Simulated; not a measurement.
## From PBEsol to G0W0: As (buckled honeycomb monolayer)

Aim: the quasiparticle gap of As (buckled honeycomb monolayer), starting from PBEsol.

Main program and level: unnamed code; PBEsol, then G0W0 on it, plane waves, PAW.

This is a report of a sequence of runs, with most program output left out.

In doubt: masses and optical values from hybrid runs of this build are listed as unsure (in some of the runs), which bears on the screening that GW takes from such a start.

**1. Set-up**

The cell holds 2 atoms: 2 As. Its edges and angles: a = 3.448 Å, b = 3.448 Å, c = 29.800 Å, α = 90.0°, β = 90.0°, γ = 120.0°. Vacuum lies along c.

As a file:

```cif
data_structure
_symmetry_space_group_name_H-M 'P 1'
_symmetry_Int_Tables_number 1
_cell_length_a 3.4479
_cell_length_b 3.4479
_cell_length_c 29.8000
_cell_angle_alpha 90.000
_cell_angle_beta 90.000
_cell_angle_gamma 120.000
_cell_volume 306.80
loop_
_atom_site_label
_atom_site_type_symbol
_atom_site_fract_x
_atom_site_fract_y
_atom_site_fract_z
_atom_site_occupancy
As1 As 0.33333 0.66667 0.47806 1
As2 As 0.66667 0.33333 0.52194 1
```

The start is a generated structure, not a measured one. The Coulomb interaction is cut off across the vacuum.

The logs state that the PAW files were generated under PBE.

**2. Relaxation**

The structure is relaxed first.

This step: DFT, PBEsol, plane waves, PAW; PAW set soft_1.

The input, input.yaml:

```yaml
crystal:
  lattice:
    - [3.4478941, 0.0, 0.0]
    - [-1.72394705, 2.9859638802, 0.0]
    - [0.0, 0.0, 29.8]
  atoms:
    - { symbol: As, position: [0.3333333333, 0.6666666667, 0.4780566795] }
    - { symbol: As, position: [0.6666666667, 0.3333333333, 0.5219433205] }
  periodic: [true, true, false]
kpoints:
  mp_grid: { grid: [9, 9, 1] }
hamiltonian:
  xc: pbesol
  pseudopotentials: { kind: paw, paw: { folder: soft_1 }, xc_functional: pbe }
scf:
  occupations: { method: fermi_dirac, width: 0.02 }
relax:
  f_tol: 0.01
  max_steps: 100
  cell: {}
```

On the command line:

```console
$ dft run input.yaml --threads 4 --pin off --max-ram 17510MiB --backend cpu --events-out ev --progress --plain --runs-dir out
```

Elapsed: 5.6 s, on 4 threads of Arm Neoverse V1, shared host; peak memory 0.55 GiB.

The steps of the relaxation:

```csv
step,energy less that of the first step (eV),largest force component (eV/Å),volume (Å³)
1,0.0000,1.6471,306.80
2,-0.0957,0.4774,311.10
3,-0.1220,0.0286,320.33
4,-0.1236,0.0146,323.70
5,-0.1236,0.0001,324.20
6*,-0.1242,0.0002,324.20
```

Relaxation steps marked * repeat the geometry before them on a plane-wave basis chosen anew for their cell, so energy and pressure can jump there.

The run keeps the 12 symmetry operations that it works with, so distortions that break them were not tested.

```csv
cell as run,before,after,change
a (Å),3.448,3.544,+2.8 %
b (Å),3.448,3.544,+2.8 %
```

The atoms that moved most (Å, along periodic axes as changes of fractional coordinates times the final cell, across vacuum about the mean position):

```csv
atom,dx,dy,dz,length
As1,0.000,0.000,-0.041,0.041
As2,0.000,0.000,0.041,0.041
```

The relaxed structure:

```xyz
2
Lattice="3.5443 0.0000 0.0000 -1.7722 3.0695 0.0000 0.0000 0.0000 29.8000" Properties=species:S:1:pos:R:3
As    0.0000    2.0463   14.2054
As    1.7722    1.0232   15.5946
```

**3. The PBEsol band structure**

Levels along a band path and on the mesh show where this functional puts the band edges.

The cell differs from the one that the last finished run ended in (c 29.800 → 26.000 Å).

The input, input.yaml:

```yaml
crystal:
  lattice:
    - [3.5443329079, 0.0, 0.0]
    - [-1.7721664539, 3.0694823377, 0.0]
    - [0.0, 0.0, 26.0]
  atoms:
    - { symbol: As, position: [0.3333333333, 0.6666666667, 0.4732851741] }
    - { symbol: As, position: [0.6666666667, 0.3333333333, 0.5267148259] }
  periodic: [true, true, false]
kpoints:
  mp_grid: { grid: [6, 6, 1] }
  band_path:
    path:
      - [0, 0, 0]
      - [0.5, 0, 0]
      - [0.3333333333333, 0.3333333333333, 0]
      - [0, 0, 0]
    npoints: 10
hamiltonian:
  xc: pbesol
  pseudopotentials: { kind: paw, paw: { folder: soft_1 }, xc_functional: pbe }
scf:
  occupations: { method: fermi_dirac, width: 0.02 }
  n_extra_bands: 4
output:
  eigenvalues: true
  forces: true
  stress: true
  write_density: true
  write_potential: true
  elf: true
  volumetric_format: npy
```

Run time: 2.1 s. Hardware: 4 threads; peak memory 0.49 GiB.

Numbers from this step:

```
filled bands                    : 15
gap                             : 1.476 eV
valence top at                  : Γ
conduction bottom at            : k = (0.300, 0.000, 0.000)
least direct gap                : 2.082 eV
cell height                     : 26.00 Å
thickness between outer atoms   : 1.389 Å
ionisation potential (top face) : 5.284 eV
electron affinity (top face)    : 3.808 eV
```

Over mesh and path the gap is 1.476 eV, from k = Γ to k = (0.300, 0.000, 0.000). The least direct gap found is 2.082 eV, at k = Γ. On the 6×6×1 mesh alone the same run gives 1.480 eV, so that mesh misses an edge of PBEsol: 1.480 − 1.476 = +0.004 eV. The program's warnings for this run: xc potential rough in thin density.

The electronic bands at the labelled points (eV, zero at the top of the highest nominally filled band):

| point | band 12 | band 13 | band 14 | band 15 | band 16 | band 17 | band 18 | band 19 |
| --- | --- | --- | --- | --- | --- | --- | --- | --- |
| Γ | -7.37 | -0.77 | 0.00 | 0.00 | 2.08 | 3.54 | 3.54 | 4.82 |
| halfway | -7.46 | -3.47 | -1.23 | -0.57 | 1.63 | 4.33 | 4.50 | 5.66 |
| M | -9.30 | -3.64 | -2.00 | -1.77 | 1.87 | 2.99 | 4.55 | 6.14 |
| halfway | -9.42 | -4.02 | -2.66 | -1.75 | 2.50 | 3.67 | 4.12 | 6.70 |
| K | -10.12 | -4.69 | -2.17 | -2.17 | 1.78 | 4.55 | 4.55 | 8.05 |
| halfway | -7.61 | -3.48 | -2.43 | -0.54 | 2.72 | 3.49 | 4.81 | 6.08 |
| Γ | -7.37 | -0.77 | 0.00 | 0.00 | 2.08 | 3.54 | 3.54 | 4.82 |

Valence density in the ca plane at fractional y = 0.333, with atoms of As within 0.2 Å of it. It is the smooth field of the valence electrons, not physical close to the nuclei.

Ten steps, logarithmic in the rise over the least value, from '0' (0 e/Å³) to '9' (32 e/Å³), each cell a mean:
```
00000000000000000000000000011222100000000000
00000000000000000000000000012465310000000000
00000000000000000000000000012799410000000000
00000000000000000000000000012688410000000000
00000000000000000000000000011233210000000000
00000000000000000000000000111111100000000000
00000000000000000000000001111100000000000000
00000000000000000000000001111100000000000000
00000000000000000000000001111111000000000000
```
Columns run along c (16.0 Å, from fractional 0.10 to 0.72 of the cell), rows up along a (3.5 Å). Atoms in or near the plane, at fractional coordinates: As at (0.53, 0.67).

Electrostatic potential energy in the ca plane at fractional y = 0.333, with atoms of As within 0.2 Å of it. With pseudopotentials it is smooth inside the atoms' cores, unlike the true potential.

Ten even steps from '0' (-18 eV) to '9' (0 eV), each cell a mean:
```
99999999999999999999999998765201379999999999
99999999999999999999999999861153048999999999
99999999999999999999999999850599228999999999
99999999999999999999999999860398138999999999
99999999999999999999999998873000068999999999
99999999999999999999999987666534689999999999
99999999999999999999999986436778899999999999
99999999999999999999999975225788999999999999
99999999999999999999999987556667899999999999
```
Columns run along c (16.0 Å, from fractional 0.10 to 0.72 of the cell; values clipped at the 3rd and 97th percentile), rows up along a (3.5 Å). Atoms in or near the plane, at fractional coordinates: As at (0.53, 0.67).

**4. One-shot GW**

G0W0 replaces the xc potential by a self-energy built once from the orbitals of the start. Levels are corrected in the window of bands that the input names, at points of the mesh.

This step: G0W0 on PBEsol, plane waves, PAW; PAW set soft_1.

input.yaml, the sections that differ from step 3:

```yaml
kpoints:
  mp_grid: { grid: [6, 6, 1] }
scf:
  occupations: { method: fixed }
  convergence: { dr2_threshold: 1.0e-10 }
gw:
  n_empty_bands: 548
  ecut_chi: 90.0
  qp_bands: [v2, c2]
  qp_kpoints: band_edges
  screening: { model: contour_deformation }
# crystal, hamiltonian: as in step 3
# output: removed
```

Elapsed: 3.6 min, on 4 threads; peak memory 3.1 GiB.

This step gave:

```yaml
bands_summed: 563
plane_waves_in_the_screening_matrix: 551
q_points_in_the_mesh: 36
g0w0_gap_over_the_corrected_points: 2.397 eV
k_of_the_valence_top: 0, 0, 0
k_of_the_conduction_bottom: 0, 0.3333, 0
starting_gap_on_the_mesh: 1.480 eV
z_at_the_valence_top: 0.7331
z_at_the_conduction_bottom: 0.7438
least_direct_g0w0_gap_over_the_corrected_points: 3.221 eV
```

Over all 7 irreducible mesh points the G0W0 gap is 2.397 eV, from k = Γ to k = (0.000, 0.333, 0.000). The PBEsol gap of this run on the mesh is 1.480 eV. The two states that bound the G0W0 gap lie that far apart at the start, so the correction of the gap is 2.397 − 1.480 = +0.917 eV.

Labels follow the order of the start: v1 is the top filled band, c1 the lowest empty one; levels that stay degenerate share a row, the window can cut a multiplet, doubted levels are not marked in this list, bands outside the window were not corrected, and the list may be a part of the corrected levels. The levels before and after the correction (eV, zero at the valence-band top of each column):

|  | conduction bottom | valence top |
| --- | --- | --- |
| Kohn-Sham | 1.48 | 0.00 |
| G0W0 | 2.40 | 0.00 |

```csv
,level,occupation,energy (eV)
Kohn-Sham,Γ v2-v1,2,0.000
Kohn-Sham,Γ c1,0,2.082
Kohn-Sham,Γ c2,0,3.540
Kohn-Sham,(0 0.333 0) v2,2,-1.645
Kohn-Sham,(0 0.333 0) v1,2,-0.892
Kohn-Sham,(0 0.333 0) c1,0,1.480
Kohn-Sham,(0 0.333 0) c2,0,3.755
G0W0,Γ v2-v1,2,0.000
G0W0,Γ c1,0,3.221
G0W0,Γ c2,0,4.599
G0W0,(0 0.333 0) v2,2,-1.704
G0W0,(0 0.333 0) v1,2,-0.996
G0W0,(0 0.333 0) c1,0,2.397
G0W0,(0 0.333 0) c2,0,4.677
```

The parts of the quasiparticle energy for the two states that bound the G0W0 gap, in eV on the run's own scale (QP = start + Σx + Σc − Vxc, with Σc at the quasiparticle energy):

```
             edge                      k  band   start       Σx      Σc      Vxc      Z      QP
      valence top                      Γ    14  −5.284  −16.458   0.741  −15.218  0.733  −5.782
conduction bottom  (0.000, 0.333, 0.000)    16  −3.804   −8.303  −3.186  −11.908  0.744  −3.385
```

**5. Spin-orbit coupling**

This run has two-component orbitals with spin-orbit coupling.

This step: DFT, PBEsol with spin-orbit coupling, plane waves, PAW; PAW set soft_1.

The input, input.yaml:

```yaml
crystal:
  lattice:
    - [3.5443329079, 0.0, 0.0]
    - [-1.7721664539, 3.0694823377, 0.0]
    - [0.0, 0.0, 26.0]
  atoms:
    - { symbol: As, position: [0.3333333333, 0.6666666667, 0.4732851741] }
    - { symbol: As, position: [0.6666666667, 0.3333333333, 0.5267148259] }
  periodic: [true, true, false]
kpoints:
  mp_grid: { grid: [9, 9, 1] }
  band_path:
    path:
      - [0, 0, 0]
      - [0.5, 0, 0]
      - [0.3333333333333, 0.3333333333333, 0]
      - [0, 0, 0]
    npoints: 10
hamiltonian:
  xc: pbesol
  pseudopotentials: { kind: paw_fr, paw: { folder: soft_1 }, xc_functional: pbe }
scf:
  occupations: { method: fixed }
  n_extra_bands: 8
magnetization:
  noncollinear: true
  spin_orbit: true
output:
  eigenvalues: true
  forces: true
  stress: true
```

The job ended after 20 s (4 threads; peak memory 1.1 GiB; 78 s of CPU time).

This step gave:

| Item | Value |
| --- | --- |
| filled bands | 30 |
| gap | 1.351 eV |
| valence top at | Γ |
| conduction bottom at | k = (0.300, 0.000, 0.000) |
| least direct gap | 1.949 eV |
| cell height | 26.00 Å |
| thickness between outer atoms | 1.389 Å |
| ionisation potential (top face) | 5.173 eV |
| electron affinity (top face) | 3.822 eV |

Over mesh and path the gap is 1.351 eV, from k = Γ to k = (0.300, 0.000, 0.000). The least direct gap found is 1.949 eV, at k = Γ. On the 9×9×1 mesh alone the same run gives 1.355 eV, so that mesh misses an edge of PBEsol+SOC: 1.355 − 1.351 = +0.004 eV. PBEsol+SOC against PBEsol: 1.351 − 1.476 = −0.125 eV. The runs also differ in mesh (6×6×1 and 9×9×1), so how much of this comes from spin-orbit coupling alone is not known.

**6. Side by side**

Each gap is the least one over the points named; times are wall times on shared hosts, not benchmarks. A G0W0 time includes the run's own self-consistent start. Rows marked * are further runs, not shown as steps, whose inputs differ from the G0W0 step on the same start in the columns given; solver thresholds can differ too.

```
       level   mesh       files, cutoff  bands summed, screening                            points  gap (eV)  valence top      conduction bottom  least direct gap (eV)     time
      PBEsol  6×6×1  soft_1 PAW, 420 eV                        -                     mesh and path     1.476            Γ  (0.300, 0.000, 0.000)                  2.082    2.1 s
  PBEsol+SOC  9×9×1  soft_1 PAW, 420 eV                        -                     mesh and path     1.351            Γ  (0.300, 0.000, 0.000)                  1.949     20 s
G0W0@PBEsol*  6×6×1  soft_1 PAW, 420 eV               105, 27 eV     all 7 irreducible mesh points     2.088            Γ  (0.000, 0.333, 0.000)                  3.014     13 s
G0W0@PBEsol*  6×6×1  soft_1 PAW, 420 eV               269, 54 eV     all 7 irreducible mesh points     2.247            Γ  (0.000, 0.333, 0.000)                  3.127     45 s
 G0W0@PBEsol  6×6×1  soft_1 PAW, 420 eV               563, 90 eV     all 7 irreducible mesh points     2.397            Γ  (0.000, 0.333, 0.000)                  3.221  3.6 min
G0W0@PBEsol*  6×6×1  soft_1 PAW, 420 eV             1022, 135 eV     all 7 irreducible mesh points     2.451            Γ  (0.000, 0.333, 0.000)                  3.227   17 min
G0W0@PBEsol*  9×9×1  soft_1 PAW, 420 eV               269, 54 eV  10 of 12 irreducible mesh points     2.329            Γ  (0.000, 0.333, 0.000)                  3.204  2.3 min
G0W0@PBEsol*  3×3×1  soft_1 PAW, 420 eV               269, 54 eV     all 3 irreducible mesh points     1.848            Γ  (0.000, 0.333, 0.000)                  2.739     10 s
```

**7. Summary of results**

| Item | Value |
| --- | --- |
| PBEsol gap over mesh and path | 1.476 eV, from k = Γ to k = (0.300, 0.000, 0.000) |
| G0W0@PBEsol gap over all 7 irreducible mesh points | 2.397 eV, from k = Γ to k = (0.000, 0.333, 0.000) |
| PBEsol+SOC gap over mesh and path | 1.351 eV |
| estimated limit in bands and cutoff, on this mesh | 2.517 eV |
| GW settings | 6×6×1 mesh, 548 empty bands, screening to 90 eV, PAW set soft_1 files |
| known limits | finite bands, screening cutoff and k mesh; no spin-orbit coupling in G0W0; screening cutoff under 40 eV in some runs; crude mesh |

**Reading.** Over all 7 irreducible mesh points the G0W0 gap is 2.397 eV, from k = Γ to k = (0.000, 0.333, 0.000). The PBEsol gap of this run on the mesh is 1.480 eV. The two states that bound the G0W0 gap lie that far apart at the start, so the correction of the gap is 2.397 − 1.480 = +0.917 eV. The valence state moves by −5.782 − (−5.284) = −0.498 eV and the conduction state by −3.385 − (−3.804) = +0.419 eV, on the run's own scale; with 105 bands the edge states move by +0.181 and +0.790 eV, so the split between the edges depends on the bands and cutoff. Over mesh and path, PBEsol puts the conduction bottom at k = (0.300, 0.000, 0.000), where no G0W0 correction was computed. The G0W0 gap over the whole zone is therefore not known from this run; at its settings it can only be equal to or under the 2.397 eV found, and no correction is carried over from another point. For the start itself the gap is 1.476 eV over mesh and path and 1.480 eV on the mesh of the G0W0 run. From 105 bands and 27 eV to 1022 bands and 135 eV the gap moves by 2.451 − 2.088 = +0.363 eV (rung by rung 2.088, 2.247, 2.397, 2.451 eV); bands and screening cutoff rise together, so their parts are not told apart. A line in one over the bands through the two highest rungs gives 2.451 + (2.451 − 2.397) × 563 / (1022 − 563) = 2.517 eV, and through the pair below 2.397 + (2.397 − 2.247) × 269 / (563 − 269) = 2.534 eV. The two agree within 0.03 eV and the same two states bound the gap in each rung, so 2.517 eV is taken as an estimate of the limit on this mesh. With the 9×9×1 mesh in place of the 6×6×1 mesh and all else as in the G0W0@PBEsol row with 269 bands, the gap differs by 2.329 − 2.247 = +0.082 eV, and that of the start by 1.484 − 1.480 = +0.004 eV. With the 3×3×1 mesh in place of the 6×6×1 mesh and all else as in the G0W0@PBEsol row with 269 bands, the gap differs by 1.848 − 2.247 = −0.399 eV, and that of the start by 1.434 − 1.480 = −0.046 eV. G0W0 on other starts in this series, not shown as steps and not all at these settings: 2.698 eV on HSE06 (6×6×1, soft_1 PAW, 269 bands, 54 eV). PBEsol+SOC against PBEsol: 1.351 − 1.476 = −0.125 eV. The runs also differ in mesh (6×6×1 and 9×9×1), so how much of this comes from spin-orbit coupling alone is not known. What spin-orbit coupling does to the G0W0 levels was not computed, so no sum with the G0W0 gap is formed. The G0W0 runs are scalar-relativistic. G0W0 is shown with one set of atomic data (soft_1 PAW), so the error from the files is not known here. A screening cutoff under 40 eV is crude: G0W0@PBEsol with 105 bands at 27 eV. The 3×3×1 mesh is crude for this cell: the images of its supercell lie only 11 Å apart.

[Paths, hosts, dates, memory and timing lines, banners, echoed tables and standing remarks are left out of the program output.]

[Logs are printed without paths, hosts, clocks, repeated set-up lines and the standing remarks that a program may print on its own settings, such as how far it seeks lower states.]

[Runs of the session that timed out or met a known fault of the program may be left out.]

[Cells called generated may have been cut or substituted from an entry of the Crystallography Open Database or the Materials Project.]

[Hosts, paths, dates, database ids (printed as entryN), source tags and the programs' standing remarks are cut or masked in the printed files.]
